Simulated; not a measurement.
# From PBE to G0W0: GeS (puckered), part 2 of 2

How far does one-shot GW move the PBE gap of GeS (puckered)?

PBE, then G0W0 on it, plane waves, PAW. Known limits of the many-body steps: finite bands, screening cutoff and k mesh; no spin-orbit coupling in G0W0.

So far. Step 2 (Relaxation): The program's warnings for this run: band table not solved further. Step 3 (Bands along the symmetry lines): Over mesh and path the gap is 1.585 eV, from k = (0.400, 0.000, 0.000) to k = (0.000, 0.400, 0.000). The least direct gap found is 1.818 eV, at k = Γ. On the 4×6×1 mesh alone the same run gives 1.818 eV, so that mesh misses an edge of PBE: 1.818 − 1.585 = +0.233 eV.

## 4. The quasiparticle correction

G0W0 replaces the xc potential by a self-energy built once from the orbitals of the start. Levels are corrected in the window of bands that the input names, at points of the mesh.

This step: G0W0 on PBE, plane waves, PAW.

File input.yaml:

```yaml
crystal:
  lattice:
    - [4.2775017456, 0.0, 0.0]
    - [0.0, 3.6898623799, 0.0]
    - [0.0, 0.0, 28.3]
  atoms:
    - { symbol: Ge, position: [0.1204438303, 0.25, 0.4549281133] }
    - { symbol: Ge, position: [0.6204438303, 0.75, 0.5450718867] }
    - { symbol: S, position: [0.5055561697, 0.75, 0.4617549208] }
    - { symbol: S, position: [1.0055561697, 0.25, 0.5382450792] }
  periodic: [true, true, false]
kpoints:
  mp_grid: { grid: [6, 6, 1] }
hamiltonian:
  xc: pbe
scf:
  occupations: { method: fixed }
  convergence: { dr2_threshold: 1.0e-10 }
gw:
  n_empty_bands: 865
  ecut_chi: 90.0
  qp_bands: [v2, c2]
  qp_kpoints: band_edges
  screening: { model: contour_deformation }
```

Command:

```
dft run input.yaml --threads 3 --pin off --max-ram 92160MiB --backend cuda --events-out ev --progress --plain --runs-dir out --devices 1 --max-vram 13GiB
```

Numbers of over 12 decimals in the logs are rounded to 6 here.

The program printed:

```text
GPUs: using 1 of 1 available (devices: 1).
[...]
GPU FFT provider: cuFFT
GPU libraries: cuBLAS 13.8.2, cuFFT 12.4.0, cuSOLVER 12.3.4
Crystal: 4 atoms, lattice volume = 446.670 Å³
Basis set: ecut = 420 eV, 8765 PW (Γ)
Bands: 24, of which v1, the nominal top of the filled ones, is band 20 counted from 1 (19 counted from 0)
Symmetry: 4 space group operations
[...]
k-points: 16 of 36 (time reversal used)
[...]
GPU buffer pool allocated for 144000 grid points (all kernels)
[...]
SCF iter   1: F=—  HF=-10395.027175 eV  |F-HF|=—  |Δ(HF+E_count)|=         —  Δρ=1.07e-3  dr2=9.71e-3  ethr=1.77e-3  ⟨swp⟩=5.6  Hψ=1717  notcnv=0  defer=30
[...]
SCF iter   9: F=-10395.026153 eV  HF=-10395.026153 eV  |F-HF|=2.55e-11  |Δ(HF+E_count)|=  5.04e-10  Δρ=8.54e-8  dr2=3.83e-11  ethr=1.00e-12  ⟨swp⟩=11.1  Hψ=1696  notcnv=0
SCF 1 converged in 9 iterations: F = -10395.026153 eV  dr2 = 3.83e-11
[...]
NSCF: frozen V_eff on 16 k-points, pencils in batches of 32, up to order 96
the band table was solved once the SCF had ended and its energy, with any forces and stress, was formed, with the checks that follow a solve (2289 applications of the Hamiltonian). They found nothing against the state; the energy, forces and stress were not computed again (output.eigenvalues in the input reference)
[...]
G₀W₀ screening: q 1/16
[... further progress lines ...]
SCF converged after 9 iterations
Free energy (F): -10395.026153 eV
[...]
Internal energy: -10395.026153 eV  (E = F + TS)
E sigma→0 (E₀):  -10395.026153 eV
Fermi energy:    -4.946377 eV
[...]
--- Band table (eV; the first three rows and the last of 16) ---
  k-point 0: bands = [... 16 lower, -7.9862, -6.6022, -6.5462, -5.0122, -3.1945, -1.9720 (-1.9720°), -1.2584, -0.5610]
  k-point 1: bands = [... 16 lower, -8.0393, -6.8595, -6.1453, -5.1720, -2.9716, -1.9113, -1.1244, -0.9489]
  k-point 2: bands = [... 16 lower, -7.5540, -6.9050, -5.7413, -5.6681, -3.1628, -2.2936, -2.0601, -1.7873]
  k-point 15: bands = [... 16 lower, -8.6008, -8.6008, -6.2995, -6.2995, -1.3081, -1.3081, 0.0414, 0.0414]
  ° read free of the cell's end (the report's vacuum.weakly_bound_levels)
--- G₀W₀: contour deformation, 6 samples at zero and on the imaginary axis and 1 off it, 36 q-points, 865 empty bands' worth ---
  eigenvalues of the whole cell's RPA ε∞ on this k-mesh (on a slab, of 1 + 4πα/V) = 1.1632, 2.8448, 2.9714; static W/v taken at q = 0 is 0.555375
  bands read: the sum over 885 bands ends inside a degenerate multiplet in 7 slots, whose members it reads at an even weight; the widest, k=3: bands 885 to 886 (counted from 1) at 1/2 each
  gw.qp_kpoints: band_edges: 11 of 16 stored k-points solved, in 1 pass; an edge of the gap read off the rows below is read off those points alone
    valence top: of the k-points left out ik 13 came nearest to being solved in a further pass, in band 20 (counted from 1, as in the quasiparticle table): it holds the edge there only if its correction is more favourable than any solved in that band by at least 0.505 eV; those differ by 0.162 eV
    conduction bottom: of the k-points left out ik 10 came nearest to being solved in a further pass, in band 21 (counted from 1, as in the quasiparticle table): it holds the edge there only if its correction is more favourable than any solved in that band by at least 0.873 eV; those differ by 0.102 eV
    ik  band        ε_KS         Σx   Σc(E_QP)       V_xc       Z   E_QP_lin       E_QP  E_QP is
     0    19     -6.5462   -17.8043     1.9802   -15.1970  0.7172    -7.1857    -7.1734  root
     0    20     -5.0122   -17.3316     1.4015   -15.3152  0.7270    -5.6371    -5.6271  root
     0    21     -3.1945    -6.0109    -3.1052    -9.5096  0.7680    -2.7973    -2.8011  root
     0    22     -1.9720    -7.0353    -3.8481   -11.3344  0.7544    -1.5154    -1.5210  root
     1    19     -6.1453   -16.3044     1.5950   -14.0428  0.7201    -6.8265    -6.8119  root
     1    20     -5.1720   -17.1046     1.4292   -15.0344  0.7263    -5.8243    -5.8130  root
     1    21     -2.9716    -6.0778    -3.2027    -9.7011  0.7655    -2.5465    -2.5510  root
     1    22     -1.9113    -8.5757    -3.8088   -12.9467  0.7393    -1.3395    -1.3492  root
     2    19     -5.7413   -16.2984     1.2925   -14.3408  0.7287    -6.4187    -6.4063  root
     2    20     -5.6681   -16.2232     1.4103   -14.1255  0.7238    -6.3700    -6.3555  root
     2    21     -3.1628    -7.9692    -3.3644   -11.7897  0.7576    -2.7020    -2.7067  root
     2    22     -2.2936    -6.5564    -3.4610   -10.5037  0.7566    -1.8004    -1.8073  root
     3    19     -5.8753   -15.5475     1.1587   -13.7049  0.7278    -6.5731    -6.5591  root
     3    20     -5.8753   -15.5475     1.1587   -13.7049  0.7278    -6.5731    -6.5591  root
     3    21     -2.9961    -8.4330    -3.3065   -12.1850  0.7543    -2.5460    -2.5506  root
     3    22     -2.9961    -8.4330    -3.3065   -12.1850  0.7543    -2.5460    -2.5506  root
     4    19     -5.9396   -16.7426     1.5944   -14.5305  0.7187    -6.5709    -6.5574  root
     4    20     -5.3512   -16.7751     1.4228   -14.7058  0.7254    -6.0096    -5.9977  root
     4    21     -2.9312    -6.2587    -3.1457    -9.8213  0.7649    -2.5099    -2.5143  root
     4    22     -1.8641    -8.4897    -3.8085   -12.8243  0.7420    -1.3288    -1.3380  root
     5    19     -5.7080   -16.8775     1.4814   -14.7637  0.7254    -6.3518    -6.3404  root
     5    20     -5.3595   -16.6092     1.3705   -14.5814  0.7262    -6.0291    -6.0169  root
     5    21     -2.7171    -6.3153    -3.2469   -10.0017  0.7623    -2.2726    -2.2777  root
     5    22     -2.2367    -8.4367    -3.6554   -12.6296  0.7480    -1.6916    -1.6993  root
     6    19     -6.2379   -15.8388     1.5246   -13.6214  0.7187    -6.9477    -6.9307  root
     6    20     -5.4995   -16.3384     1.3301   -14.3343  0.7269    -6.1863    -6.1734  root
     6    21     -2.7176    -7.9375    -3.4424   -11.8674  0.7554    -2.2243    -2.2301  root
     6    22     -2.2960    -8.5963    -3.5273   -12.6196  0.7449    -1.7931    -1.8001  root
     7    19     -5.9719   -16.1182     1.5011   -13.9227  0.7219    -6.6816    -6.6663  root
     7    20     -5.9719   -16.1182     1.5011   -13.9227  0.7219    -6.6816    -6.6663  root
     7    21     -2.7571    -7.9671    -3.4490   -11.8817  0.7540    -2.2862    -2.2915  root
     7    22     -2.7571    -7.9671    -3.4490   -11.8817  0.7540    -2.2862    -2.2915  root
     8    19     -5.8573   -15.7350     1.2666   -13.8055  0.7231    -6.5349    -6.5201  root
     8    20     -4.9464   -17.0719     1.0285   -15.5107  0.7339    -5.4855    -5.4789  root
     8    21     -2.8779    -8.4133    -3.4223   -12.2999  0.7583    -2.4087    -2.4137  root
     8    22     -2.3219    -6.8286    -3.3494   -10.6489  0.7557    -1.8446    -1.8510  root
     9    19     -5.6222   -16.2733     1.3030   -14.3444  0.7267    -6.2592    -6.2480  root
     9    20     -5.4140   -16.3010     1.2083   -14.4514  0.7296    -6.0663    -6.0551  root
     9    21     -2.3451    -7.7907    -3.5014   -11.7875  0.7536    -1.8432    -1.8497  root
     9    22     -1.9597    -7.3584    -3.5691   -11.4529  0.7477    -1.4254    -1.4343  root
    12    19     -5.2632   -15.8076     0.7891   -14.4592  0.7362    -5.8301    -5.8225  root
    12    20     -5.2632   -15.8076     0.7891   -14.4592  0.7362    -5.8301    -5.8225  root
    12    21     -2.6312    -9.4187    -3.2606   -13.1591  0.7512    -2.1460    -2.1514  root
    12    22     -2.6312    -9.4187    -3.2606   -13.1591  0.7512    -2.1460    -2.1514  root
```

Wall time 79 s (1 × NVIDIA H100 80GB HBM3 (shared by 6 runs) with 3 threads of AMD EPYC 7R13 (Zen 3), shared host); peak memory 4.9 GiB.

This step gave:

* bands summed: 885
* plane waves in the screening matrix: 885
* q-points in the mesh: 36
* G0W0 gap over the corrected points: 2.678 eV
* k of the valence top: 0.3333, 0, 0
* k of the conduction bottom: 0, 0, 0
* starting gap on the mesh: 1.752 eV
* Z at the valence top: 0.7339
* Z at the conduction bottom: 0.7680
* least direct G0W0 gap over the corrected points: 2.826 eV

Over 11 of 16 irreducible mesh points the G0W0 gap is 2.678 eV, from k = (0.333, 0.000, 0.000) to k = Γ. The PBE gap of this run on the mesh is 1.752 eV. The two states that bound the G0W0 gap lie that far apart at the start, so the correction of the gap is 2.678 − 1.752 = +0.926 eV. The start of this run differs from the step before in mesh (4×6×1 and 6×6×1).

Labels follow the order of the start: v1 is the top filled band, c1 the lowest empty one; levels that stay degenerate share a row, the window can cut a multiplet, doubted levels are not marked in this list, bands outside the window were not corrected, and the list may be a part of the corrected levels. The levels before and after the correction (eV, zero at the valence-band top of each column):

```
           conduction bottom  valence top
Kohn-Sham               1.75         0.00
     G0W0               2.68         0.00
```

```
                    level  occupation  energy (eV)
Kohn-Sham            Γ v2           2       -1.600
Kohn-Sham            Γ v1           2       -0.066
Kohn-Sham            Γ c1           0        1.752
Kohn-Sham            Γ c2           0        2.974
Kohn-Sham  (0.333 0 0) v2           2       -0.911
Kohn-Sham  (0.333 0 0) v1           2        0.000
Kohn-Sham  (0.333 0 0) c1           0        2.068
Kohn-Sham  (0.333 0 0) c2           0        2.624
     G0W0            Γ v2           2       -1.694
     G0W0            Γ v1           2       -0.148
     G0W0            Γ c1           0        2.678
     G0W0            Γ c2           0        3.958
     G0W0  (0.333 0 0) v2           2       -1.041
     G0W0  (0.333 0 0) v1           2        0.000
     G0W0  (0.333 0 0) c1           0        3.065
     G0W0  (0.333 0 0) c2           0        3.628
```

The parts of the quasiparticle energy for the two states that bound the G0W0 gap, in eV on the run's own scale (QP = start + Σx + Σc − Vxc, with Σc at the quasiparticle energy):

```
             edge                      k  band   start       Σx      Σc      Vxc      Z      QP
      valence top  (0.333, 0.000, 0.000)    20  −4.946  −17.072   1.028  −15.511  0.734  −5.479
conduction bottom                      Γ    21  −3.195   −6.011  −3.105   −9.510  0.768  −2.801
```

## 5. Spin-orbit coupling

This run has two-component orbitals with spin-orbit coupling.

This step: DFT, PBE with spin-orbit coupling, plane waves, PAW.

input.yaml, the sections that differ from step 4:

```yaml
kpoints:
  mp_grid: { grid: [4, 6, 1] }
  band_path:
    path:
      - [0.0, 0.0, 0.0]
      - [0.5, 0.0, 0.0]
      - [0.5, 0.5, 0.0]
      - [0.0, 0.5, 0.0]
      - [0.4, 0.0, 0.0]
      - [0.0, 0.4, 0.0]
    npoints: 1
scf:
  occupations: { method: fixed }
  n_extra_bands: 10
magnetization:
  noncollinear: true
  spin_orbit: true
output:
  eigenvalues: true
  forces: true
  stress: true
# crystal, hamiltonian: as in step 4
# gw: removed
```

The program printed:

```text
[...]
GPUs: using 1 of 1 available (devices: 1).
[...]
non-collinear run that drives no moment, with spin-orbit: no starting moment large enough to seed its density (crystal.atoms[].spin), no starting occupations that ask for one, no magnetisation constraint and no magnetic field, so the semilocal B_xc is pinned to zero
[...]
GPU FFT provider: cuFFT
GPU libraries: cuBLAS 13.8.2, cuFFT 12.4.0, cuSOLVER 12.3.4
Crystal: 4 atoms, lattice volume = 446.670 Å³
Basis set: ecut = 420 eV, 8765 PW (Γ), exchange–correlation on 60×50×384 points (8 copies of the dense FFT grid, shifted against one another)
Bands: 50, of which v1, the nominal top of the filled ones, is band 40 counted from 1 (39 counted from 0)
Symmetry: 4 space group operations + 4 with time reversal
[...]
k-points: 12 of 24 (time reversal used)
Projection manifold: j_resolved (fully-relativistic pseudo-atomic orbitals)
[...]
GPU buffer pool allocated for 144000 grid points (all kernels)
[...]
SCF iter   1: F=—  HF=-10395.737108 eV  |F-HF|=—  |Δ(HF+E_count)|=         —  Δρ=1.59e-2  dr2=1.90e0  dr2_m=0.00e0 (ungated)  ethr=3.10e-3  |M|=0.00e0 ∫|m|=0.00e0 μB  |m|>n=0.0e0 m-floor=0.0e0 τ_xc=0.0e0  β_m=0.30  ⟨swp⟩=6.7  Hψ=2668  notcnv=0  defer=64
[...]
spin=Noncollinear: Resta preconditioning applied to the charge; magnetization (m_x, m_y, m_z) channels mix plain (no charge-response kernel on spin).
SCF iter   2: F=—  HF=-10395.301804 eV  |F-HF|=—  |Δ(HF+E_count)|=   4.35e-1  Δρ=8.83e-3  dr2=3.69e-1  dr2_m=0.00e0 (ungated)  ethr=3.10e-3  |M|=0.00e0 ∫|m|=0.00e0 μB  |m|>n=0.0e0 m-floor=0.0e0 τ_xc=0.0e0  β_m=0.40  ⟨swp⟩=2.5  Hψ=930  notcnv=0  defer=67
[...]
SCF iter   8: F=-10395.236710 eV  HF=-10395.236710 eV  |F-HF|=5.38e-8  |Δ(HF+E_count)|=   9.30e-7  Δρ=3.39e-6  dr2=3.79e-8  dr2_m=0.00e0 (ungated)  ethr=2.50e-10  |M|=0.00e0 ∫|m|=0.00e0 μB  |m|>n=0.0e0 m-floor=0.0e0 τ_xc=0.0e0  ⟨swp⟩=25.3  Hψ=4677  notcnv=0
SCF 1 converged in 8 iterations: F = -10395.236710 eV  dr2 = 3.79e-8
[...]
SCF converged after 8 iterations
Magnetization: |M| = 0.0000 μB,  M = (+0.0000, +0.0000, +0.0000) μB
Absolute magnetization: 0.0000 μB (∫|m|)
  site 0: m = (+0.0000, +0.0000, +0.0000) μB, |m| = 0.0000 μB  (R = 0.99 Å)
  site 1: m = (+0.0000, +0.0000, +0.0000) μB, |m| = 0.0000 μB  (R = 0.99 Å)
  site 2: m = (+0.0000, +0.0000, +0.0000) μB, |m| = 0.0000 μB  (R = 0.99 Å)
  site 3: m = (+0.0000, +0.0000, +0.0000) μB, |m| = 0.0000 μB  (R = 0.99 Å)
Free energy (F): -10395.236710 eV
[...]
Internal energy: -10395.236710 eV  (E = F + TS)
E sigma→0 (E₀):  -10395.236710 eV
Fermi energy:    -5.012231 eV
[...]
--- Forces (eV/Å), atoms counted from 1 ---
  atom   1  Ge     0.00385671    -0.00000000    -0.01673048
  atom   2  Ge     0.00385671    -0.00000000     0.01673048
  atom   3  S     -0.00384472     0.00000000    -0.05790160
  atom   4  S     -0.00384472     0.00000000     0.05790160
  max |Σ_I F_I| component: 2.40e-5 eV/Å
--- 2D stress c σ (N/m, compression-positive) ---
        0.515177       0.000000       0.000000
        0.000000       0.602517       0.000000
        0.000000       0.000000       0.000000
  P = ½ c Tr σ = 0.5588 N/m
--- Band table (eV; the first three rows and the last of 12) ---
  k-point 0: bands = [... 36 lower, -6.5309, -6.5309, -5.0122, -5.0122, -3.1984, -3.1984, -1.9741 (-1.9741°), -1.9741 (-1.9741°), ... 6 higher]
  k-point 1: bands = [... 36 lower, -6.1805, -6.1156, -5.1740, -5.1695, -2.9768, -2.9765, -1.9620, -1.8607, ... 6 higher]
  k-point 2: bands = [... 36 lower, -5.7658, -5.7314, -5.6729, -5.6524, -3.1977, -3.1359, -2.3060, -2.2979, ... 6 higher]
  k-point 11: bands = [... 36 lower, -6.3190, -6.3190, -6.2816, -6.2816, -1.3322, -1.3322, -1.2923, -1.2923, ... 6 higher]
  ° read free of the cell's end (the report's vacuum.weakly_bound_levels)
```

Run time: 11 s. Hardware: 1 × NVIDIA H100 80GB HBM3 (shared by 6 runs) with 3 threads; peak memory 1.1 GiB.

This step gave:

```
gap                             : 1.552 eV
valence top at                  : k = (0.400, 0.000, 0.000)
conduction bottom at            : k = (0.000, 0.400, 0.000)
least direct gap                : 1.814 eV
cell height                     : 28.3 Å
thickness between outer atoms   : 2.551 Å
ionisation potential (top face) : 4.873 eV
electron affinity (top face)    : 3.321 eV
```

Over mesh and listed points the gap is 1.552 eV, from k = (0.400, 0.000, 0.000) to k = (0.000, 0.400, 0.000). The least direct gap found is 1.814 eV, at k = Γ. On the 4×6×1 mesh alone the same run gives 1.814 eV, so that mesh misses an edge of PBE+SOC: 1.814 − 1.552 = +0.262 eV. PBE+SOC against PBE: 1.552 − 1.585 = −0.033 eV, with the same mesh, set of files (read in its fully relativistic form for the spin-orbit run) and cutoff, and both edges at the same k points. The spin-orbit run sees mesh and listed points alone, so its gap is an upper bound: the coupling can move an edge off these points, the more so as this crystal has no centre of inversion, and the change over the zone, its sign included where it is small, is not known.

## 6. Side by side

Each gap is the least one over the points named; times are wall times on shared hosts, not benchmarks. A G0W0 time includes the run's own self-consistent start. Runs with listed points see these and the mesh alone, so an edge that moves elsewhere is missed. Rows marked * are further runs, not shown as steps, whose inputs differ from the G0W0 step on the same start in the columns given; solver thresholds can differ too.

```
    level   mesh       files, cutoff  bands summed, screening                            points  gap (eV)            valence top      conduction bottom  least direct gap (eV)  time
      PBE  4×6×1  soft_2 PAW, 420 eV                        -                     mesh and path     1.585  (0.400, 0.000, 0.000)  (0.000, 0.400, 0.000)                  1.818   6 s
  PBE+SOC  4×6×1  soft_2 PAW, 420 eV                        -            mesh and listed points     1.552  (0.400, 0.000, 0.000)  (0.000, 0.400, 0.000)                  1.814  11 s
G0W0@PBE*  6×6×1  soft_2 PAW, 420 eV               378, 50 eV  11 of 16 irreducible mesh points     2.515  (0.333, 0.000, 0.000)                      Γ                  2.673  42 s
 G0W0@PBE  6×6×1  soft_2 PAW, 420 eV               885, 90 eV  11 of 16 irreducible mesh points     2.678  (0.333, 0.000, 0.000)                      Γ                  2.826  79 s
```

## 7. Results

| Quantity | Value |
| --- | --- |
| PBE gap over mesh and path | 1.585 eV, from k = (0.400, 0.000, 0.000) to k = (0.000, 0.400, 0.000) |
| G0W0@PBE gap over 11 of 16 irreducible mesh points | 2.678 eV, from k = (0.333, 0.000, 0.000) to k = Γ |
| PBE+SOC gap over mesh and listed points | 1.552 eV |
| GW settings | 6×6×1 mesh, 865 empty bands, screening to 90 eV |
| known limits | finite bands, screening cutoff and k mesh; no spin-orbit coupling in G0W0 |

What this shows: Over 11 of 16 irreducible mesh points the G0W0 gap is 2.678 eV, from k = (0.333, 0.000, 0.000) to k = Γ. The PBE gap of this run on the mesh is 1.752 eV. The two states that bound the G0W0 gap lie that far apart at the start, so the correction of the gap is 2.678 − 1.752 = +0.926 eV. The valence state moves by −5.479 − (−4.946) = −0.533 eV and the conduction state by −2.801 − (−3.195) = +0.394 eV, on the run's own scale; with 378 bands the edge states move by −0.225 and +0.538 eV, so the split between the edges depends on the bands and cutoff. Over mesh and path, PBE puts the valence top at k = (0.400, 0.000, 0.000) and conduction bottom at k = (0.000, 0.400, 0.000), where no G0W0 correction was computed. The G0W0 gap over the whole zone is therefore not known from this run; at its settings it can only be equal to or under the 2.678 eV found, and no correction is carried over from another point. For the start itself the gap is 1.585 eV over mesh and path and 1.752 eV on the mesh of the G0W0 run, in runs that differ in mesh (4×6×1 and 6×6×1). From 378 bands and 50 eV to 885 bands and 90 eV the gap moves by 2.678 − 2.515 = +0.163 eV; bands and screening cutoff rise together, so their parts are not told apart. Two runs can't test a law of convergence, so the limit is not known. PBE+SOC against PBE: 1.552 − 1.585 = −0.033 eV, with the same mesh, set of files (read in its fully relativistic form for the spin-orbit run) and cutoff, and both edges at the same k points. The spin-orbit run sees mesh and listed points alone, so its gap is an upper bound: the coupling can move an edge off these points, the more so as this crystal has no centre of inversion, and the change over the zone, its sign included where it is small, is not known. What spin-orbit coupling does to the G0W0 levels was not computed, so no sum with the G0W0 gap is formed. The G0W0 runs are scalar-relativistic. No pair of G0W0 runs that differ in the mesh alone is shown (6×6×1 is a supercell whose nearest images lie 22 Å apart), so the error from the mesh is not known here. G0W0 is shown with one set of atomic data (soft_2 PAW), so the error from the files is not known here.

[Paths, hosts, dates, memory and timing lines, banners, echoed tables and standing remarks are left out of the program output.]

[Logs are printed without paths, hosts, clocks, repeated set-up lines and the standing remarks that a program may print on its own settings, such as how far it seeks lower states.]

[Runs of the session that timed out or met a known fault of the program may be left out.]

[Cells called generated may have been cut or substituted from an entry of the Crystallography Open Database or the Materials Project.]

[Hosts, paths, dates, database ids (printed as entryN), source tags and the programs' standing remarks are cut or masked in the printed files.]
